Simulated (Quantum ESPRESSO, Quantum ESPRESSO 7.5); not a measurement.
# Thickness dependence of 2H-WTe2

Wanted: polarisability and band edges of 2H-WTe2, layer by layer.

Calculated with Quantum ESPRESSO 7.5; plane-wave DFT, PBE, GBRV ultrasoft pseudopotentials (geometry by pw.x at PBE-D3(BJ), GBRV ultrasoft).

**1. The starting structure**

The cell holds 3 atoms: 2 Te and 1 W. Its edges and angles: a = 3.550 Å, b = 3.550 Å, c = 20.984 Å, α = 90.0°, β = 90.0°, γ = 120.0°. It derives from WTe2. Vacuum lies along c.

**2. Variable-cell relaxation, 1 layer**

Cell and atoms are relaxed with a D3(BJ) correction; only the in-plane cell moves (cell_dofree = 2Dxy), and the cutoff is raised for the stress.

n1.relax.in

```
&control
  prefix = 'n1.relax'
  outdir = './out'
  pseudo_dir = './pseudo'
  nstep = 50
  forc_conv_thr = 0.0004
  calculation = 'vc-relax'
  etot_conv_thr = 1e-06
/
&system
  ibrav = 0
  nat = 3
  ntyp = 2
  ecutwfc = 50
  ecutrho = 250
  vdw_corr = 'grimme-d3'
  dftd3_version = 4
  occupations = 'smearing'
  smearing = 'fd'
  degauss = 0.004
/
&electrons
  conv_thr = 1e-09
  mixing_beta = 0.4
  electron_maxstep = 120
  mixing_mode = 'plain'
/
&ions
/
&cell
  cell_dofree = '2Dxy'
  press_conv_thr = 0.3
/
ATOMIC_SPECIES
  Te  127.6000  te_pbe_v1.uspp.F.UPF
  W   183.8400  w_pbe_v1.2.uspp.F.UPF
CELL_PARAMETERS angstrom
  3.55000000000000 0.00000000000000 0.00000000000000
  -1.77500000000000 3.07439018343476 0.00000000000000
  0.00000000000000 0.00000000000000 20.98363184376602
ATOMIC_POSITIONS crystal
  Te  0.333333333333 0.666666666667 0.405077636859
  W   0.000000000000 0.000000000000 0.500000000000
  Te  0.333333333333 0.666666666667 0.594922363141
K_POINTS automatic
  12 12 1 0 0 0
```

Launch:

```bash
$ OMP_NUM_THREADS=1 mpirun -n 8 pw.x -nk 8 -in n1.relax.in > n1.relax.out
```

The program printed:

```text
Program PWSCF v.7.5 starts
[citation notice left out]

     Parallel version (MPI & OpenMP), running on       8 processor cores
     Number of MPI processes:                 8
     Threads/MPI process:                     1

     MPI processes distributed on     1 nodes
[...]
Current dimensions of program PWSCF are:
     Max number of different atomic species (ntypx) = 10
     Max number of k-points (npk) =  40000
     Max angular momentum in pseudopotentials (lmaxx) =  4
     Message from routine setup:
     using ibrav=0 with symmetry is DISCOURAGED, use correct ibrav instead

     K-points division:     npool     =       8
     Subspace diagonalization in iterative solution of the eigenvalue problem:
     a serial algorithm will be used

     G-vector sticks info
     --------------------
     sticks:   dense  smooth     PW     G-vecs:    dense   smooth      PW
     Sum         769     613    187               103063    73607   11959

     Using Slab Decomposition

     bravais-lattice index     =            0
     lattice parameter (alat)  =       6.7085  a.u.
     unit-cell volume          =    1545.4843 (a.u.)^3
     number of atoms/cell      =            3
     number of atomic types    =            2
     number of electrons       =        26.00
     number of Kohn-Sham states=           17
     kinetic-energy cutoff     =      50.0000  Ry
     charge density cutoff     =     250.0000  Ry
     scf convergence threshold =      1.0E-09
     mixing beta               =       0.4000
     number of iterations used =            8  plain     mixing
     energy convergence thresh.=      1.0E-06
     force convergence thresh. =      4.0E-04
     press convergence thresh. =      3.0E-01
     Exchange-correlation= SLA  PW   PBE  PBE
                           (   1   4   3   4   0   0   0)
     nstep                     =           50

     celldm(1)=   6.708528  celldm(2)=   0.000000  celldm(3)=   0.000000
     celldm(4)=   0.000000  celldm(5)=   0.000000  celldm(6)=   0.000000

     crystal axes: (cart. coord. in units of alat)
               a(1) = (   1.000000   0.000000   0.000000 )
               a(2) = (  -0.500000   0.866025   0.000000 )
               a(3) = (   0.000000   0.000000   5.910882 )

     reciprocal axes: (cart. coord. in units 2 pi/alat)
               b(1) = (  1.000000  0.577350 -0.000000 )
               b(2) = (  0.000000  1.154701  0.000000 )
               b(3) = (  0.000000 -0.000000  0.169179 )

     PseudoPot. # 1 for Te read from file:
     ./pseudo/te_pbe_v1.uspp.F.UPF
     Pseudo is Ultrasoft + core correction, Zval =  6.0
     Generated by new atomic code, or converted to UPF format
     Using radial grid of  891 points,  5 beta functions with:
                l(1) =   0
                l(2) =   0
                l(3) =   1
                l(4) =   1
                l(5) =   2
     Q(r) pseudized with  6 coefficients,  rinner =    1.800   1.800   1.800
                                                       1.800   1.800

     PseudoPot. # 2 for W  read from file:
     ./pseudo/w_pbe_v1.2.uspp.F.UPF
     Pseudo is Ultrasoft + core correction, Zval = 14.0
     Generated by new atomic code, or converted to UPF format
     Using radial grid of  923 points,  8 beta functions with:
                l(1) =   0
                l(2) =   0
                l(3) =   0
                l(4) =   1
                l(5) =   1
                l(6) =   2
                l(7) =   2
                l(8) =   3
     Q(r) pseudized with  6 coefficients,  rinner =    1.350   1.350   1.350
                                                       1.350   1.350   1.350
                                                       1.350

     atomic species   valence    mass     pseudopotential
     Te                6.00   127.60000     Te( 1.00)
     W                14.00   183.84000     W ( 1.00)

     12 Sym. Ops. (no inversion) found

   Cartesian axes

     site n.     atom                  positions (alat units)
         1        Te     tau(   1) = (  -0.0000000   0.5773503   2.3943662  )
         2        W      tau(   2) = (   0.0000000   0.0000000   2.9554411  )
         3        Te     tau(   3) = (  -0.0000000   0.5773503   3.5165160  )

     --------------------------------------------
     DFT-D3 Dispersion Correction (3-body terms):
     --------------------------------------------
       Reference C6 values for interpolation:

         atom   Coordination number   C6
         Te         0.000           851.07
         Te         0.981           850.20
         Te         1.964           837.16
         W          0.000          1628.72
         W          1.929          1086.81
         W         10.915           796.19

       Values used:

         atom   Coordination number  R0_AB[au]  C6      C8
         Te         4.229            3.676    837.16  84978.05
         W          6.942            3.766    796.19 128250.55
         Te         4.229            3.676    837.16  84978.05

         Molecular C6 ( Ry / a.u.^6 ) =      7408.31

     number of k points=    19  Fermi-Dirac smearing, width (Ry)=  0.0040
                       cart. coord. in units 2pi/alat
        k(    1) = (   0.0000000   0.0000000   0.0000000), wk =   0.0138889
        k(    2) = (   0.0000000   0.0962250   0.0000000), wk =   0.0833333
        k(    3) = (   0.0000000   0.1924501   0.0000000), wk =   0.0833333
        k(    4) = (   0.0000000   0.2886751   0.0000000), wk =   0.0833333
        k(    5) = (   0.0000000   0.3849002   0.0000000), wk =   0.0833333
        k(    6) = (   0.0000000   0.4811252   0.0000000), wk =   0.0833333
        k(    7) = (   0.0000000  -0.5773503   0.0000000), wk =   0.0416667
        k(    8) = (   0.0833333   0.1443376   0.0000000), wk =   0.0833333
        k(    9) = (   0.0833333   0.2405626   0.0000000), wk =   0.1666667
        k(   10) = (   0.0833333   0.3367877   0.0000000), wk =   0.1666667
[...]
k(   19) = (   0.3333333   0.5773503   0.0000000), wk =   0.0277778

     Dense  grid:   103063 G-vectors     FFT dimensions: (  36,  36, 200)

     Smooth grid:    73607 G-vectors     FFT dimensions: (  32,  32, 180)

     Estimated max dynamical RAM per process >     172.95 MB

     Estimated total dynamical RAM >       1.18 GB

     Initial potential from superposition of free atoms

     starting charge      25.8992, renormalised to      26.0000

     negative rho (up, down):  6.226E-02 0.000E+00
     Starting wfcs are   21 randomized atomic wfcs

     total cpu time spent up to now is        1.5 secs

[...]
atom    1 type  1   force =     0.00000000   -0.00000000    0.06105495
     atom    2 type  2   force =     0.00000000    0.00000000    0.00000000
     atom    3 type  1   force =    -0.00000000    0.00000000   -0.06105495

     Total force =     0.086345     Total SCF correction =     0.000045

     Computing stress (Cartesian axis) and pressure

     negative rho (up, down):  6.744E-02 0.000E+00
          total   stress  (Ry/bohr**3)                   (kbar)     P=      -26.44
  -0.00012106  -0.00000000  -0.00000000          -17.81       -0.00       -0.00
  -0.00000000  -0.00012106   0.00000000           -0.00      -17.81        0.00
   0.00000000  -0.00000000  -0.00029698            0.00       -0.00      -43.69

     Energy error            =      1.3E-02 Ry
     Gradient error          =      6.1E-02 Ry/Bohr
     Cell gradient error     =      1.8E+01 kbar

     number of scf cycles    =   2
     number of bfgs steps    =   1

     enthalpy           old  =    -212.2012317760 Ry
     enthalpy           new  =    -212.2139685940 Ry

     CASE: enthalpy          _new < enthalpy          _old

     new trust radius        =       0.0861049958 bohr
     new conv_thr            =       0.0000000010 Ry

     new unit-cell volume =   1519.83227 a.u.^3 (   225.21591 Ang^3 )
     density =      3.23709 g/cm^3

CELL_PARAMETERS (angstrom)
   3.520415187   0.000000000   0.000000000
  -1.760207594   3.048768984   0.000000000
   0.000000000   0.000000000  20.983631844

ATOMIC_POSITIONS (crystal)
Te               0.3333333333        0.6666666667        0.4092231227
W                0.0000000000        0.0000000000        0.5000000000
Te               0.3333333333        0.6666666667        0.5907768773

[...]
NEW-OLD atomic charge density approx. for the potential
     New effective cutoffs (rho, wfc):  253.99   50.83

     negative rho (up, down):  6.762E-02 0.000E+00

     total cpu time spent up to now is       26.9 secs

     per-process dynamical memory:   107.4 Mb

     Self-consistent Calculation

     iteration #  1     ecut=    50.00 Ry     beta= 0.40
     Davidson diagonalization with overlap
     ethr =  1.00E-06,  avg # of iterations =  8.4

     negative rho (up, down):  6.761E-02 0.000E+00

     total cpu time spent up to now is       28.8 secs

     total energy              =    -212.22308942 Ry
     estimated scf accuracy    <       0.00198724 Ry

[...]
iteration # 10     ecut=    50.00 Ry     beta= 0.40
[...]
negative rho (up, down):  6.760E-02 0.000E+00

[...]
End of self-consistent calculation

[...]
the Fermi energy is     1.0009 ev

!    total energy              =    -212.22388569 Ry
     estimated scf accuracy    <          1.9E-10 Ry
     smearing contrib. (-TS)   =      -0.00000033 Ry
     internal energy E=F+TS    =    -212.22388535 Ry

     The total energy is F=E-TS. E is the sum of the following terms:
     one-electron contribution =    -904.95869465 Ry
     hartree contribution      =     452.86560520 Ry
     xc contribution           =     -70.07612190 Ry
     ewald contribution        =     310.02743847 Ry
     DFT-D3 Dispersion         =      -0.08211247 Ry

     convergence has been achieved in  10 iterations

     negative rho (up, down):  6.760E-02 0.000E+00

     Forces acting on atoms (cartesian axes, Ry/au):

     atom    1 type  1   force =    -0.00000000   -0.00000000    0.03907189
     atom    2 type  2   force =     0.00000000    0.00000000    0.00000000
     atom    3 type  1   force =    -0.00000000    0.00000000   -0.03907189

     Total force =     0.055256     Total SCF correction =     0.000033

     Computing stress (Cartesian axis) and pressure

     negative rho (up, down):  6.760E-02 0.000E+00
          total   stress  (Ry/bohr**3)                   (kbar)     P=      -15.93
  -0.00006823   0.00000000  -0.00000000          -10.04        0.00       -0.00
  -0.00000000  -0.00006823   0.00000000           -0.00      -10.04        0.00
   0.00000000  -0.00000000  -0.00018836            0.00       -0.00      -27.71

     Energy error            =      9.9E-03 Ry
     Gradient error          =      3.9E-02 Ry/Bohr
     Cell gradient error     =      1.0E+01 kbar

     number of scf cycles    =   3
     number of bfgs steps    =   2

     enthalpy           old  =    -212.2139685940 Ry
     enthalpy           new  =    -212.2238856864 Ry

     CASE: enthalpy          _new < enthalpy          _old

     new trust radius        =       0.1291574937 bohr
     new conv_thr            =       0.0000000010 Ry

     new unit-cell volume =   1502.04606 a.u.^3 (   222.58026 Ang^3 )
     density =      3.27542 g/cm^3

CELL_PARAMETERS (angstrom)
   3.499755297   0.000000000   0.000000000
  -1.749877648   3.030876994   0.000000000
   0.000000000   0.000000000  20.983631844

ATOMIC_POSITIONS (crystal)
Te               0.3333333333        0.6666666667        0.4124802901
W                0.0000000000        0.0000000000        0.5000000000
Te               0.3333333333        0.6666666667        0.5875197099

[...]
NEW-OLD atomic charge density approx. for the potential
     New effective cutoffs (rho, wfc):  256.96   51.43

     negative rho (up, down):  6.784E-02 0.000E+00

     total cpu time spent up to now is       40.9 secs

     per-process dynamical memory:   107.4 Mb

[...]
!    total energy              =    -212.22949180 Ry
[...]
Total force =     0.000518     Total SCF correction =     0.000009
[...]
number of bfgs steps    =   3
[...]
new trust radius        =       0.0058606238 bohr
[...]
!    total energy              =    -212.22953601 Ry
[...]
Total force =     0.002088     Total SCF correction =     0.000002
[...]
number of bfgs steps    =   4
[...]
new trust radius        =       0.0064466862 bohr
[...]
!    total energy              =    -212.22957701 Ry
[...]
Total force =     0.002998     Total SCF correction =     0.000006
[...]
number of bfgs steps    =   5
[...]
new trust radius        =       0.0096700293 bohr
[...]
!    total energy              =    -212.22963318 Ry
[...]
Total force =     0.003235     Total SCF correction =     0.000005
[...]
number of bfgs steps    =   6
[...]
new trust radius        =       0.0145050439 bohr
[...]
!    total energy              =    -212.22969663 Ry
[...]
Total force =     0.002540     Total SCF correction =     0.000002
[...]
number of bfgs steps    =   7
[...]
new trust radius        =       0.0146354616 bohr
[...]
!    total energy              =    -212.22972404 Ry
[...]
Total force =     0.000803     Total SCF correction =     0.000007
[...]
number of bfgs steps    =   8
[...]
new trust radius        =       0.0012106389 bohr
[...]
!    total energy              =    -212.22972497 Ry
[...]
Total force =     0.000293     Total SCF correction =     0.000001
[...]
Self-consistent Calculation

     iteration #  1     ecut=    50.00 Ry     beta= 0.40
     Davidson diagonalization with overlap
     ethr =  1.00E-06,  avg # of iterations = 13.2

     negative rho (up, down):  6.460E-02 0.000E+00

     total cpu time spent up to now is      130.1 secs

     total energy              =    -212.17458138 Ry
     estimated scf accuracy    <       0.17026689 Ry

[...]
iteration #  9
[key lines of the parts left out:]
total energy              =    -212.22965800 Ry
the Fermi energy is     0.9753 ev
convergence has been achieved in   7 iterations
```

Run time: 2.5 min. Hardware: 8 MPI ranks of Arm Neoverse V1, shared host; peak memory 1.8 GiB; 20 min of CPU time.

The steps of the relaxation:

```
step  energy less that of the first step (eV)  largest force (eV/Å)  volume (Å³)
   1                                   0.0000                2.0126       229.02
   2                                  -0.1733                1.5698       227.15
   3                                  -0.3082                1.0046       225.22
   4                                  -0.3845                0.0094       222.58
   5                                  -0.3851                0.0380       222.92
   6                                  -0.3857                0.0545       223.29
   7                                  -0.3864                0.0588       223.84
   8                                  -0.3873                0.0462       224.68
   9                                  -0.3877                0.0146       225.53
  10                                  -0.3877                0.0053       225.53
  11                                  -0.3868                0.0054       225.53
```

```
cell as run  before  after  change
      a (Å)   3.550  3.523  -0.8 %
      b (Å)   3.550  3.523  -0.8 %
```

The atoms that moved most (Å, along periodic axes as changes of fractional coordinates times the final cell, across vacuum about the mean position):

```
atom     dx     dy      dz  length
 Te3  0.000  0.000  -0.164   0.164
 Te1  0.000  0.000   0.164   0.164
```

The relaxed structure:

```xyz
3
Lattice="3.5228 0.0000 0.0000 -1.7614 3.0509 0.0000 0.0000 0.0000 20.9836" Properties=species:S:1:pos:R:3
Te    0.0000    2.0339    8.6639
W     0.0000    0.0000   10.4918
Te    0.0000    2.0339   12.3197
```

 The last row is no step: it is a fresh SCF in the final cell with a new plane-wave basis, +1 meV from the row before.

This step gave:

* free energy: -2887.5316 eV
* Fermi energy: 0.9753 eV

[end of part 1 of 8]

[Logs are printed without paths, hosts, clocks, repeated set-up lines and the standing remarks that a program may print on its own settings, such as how far it seeks lower states.]

[Hosts, paths, dates, database ids (printed as entryN), source tags and the programs' standing remarks are cut or masked in the printed files.]

[Maps of the electrostatic potential energy from the unnamed code leave out the sawtooth potential of an applied field or a dipole correction, so their vacuum need not be flat; planar profiles and work functions include it.]
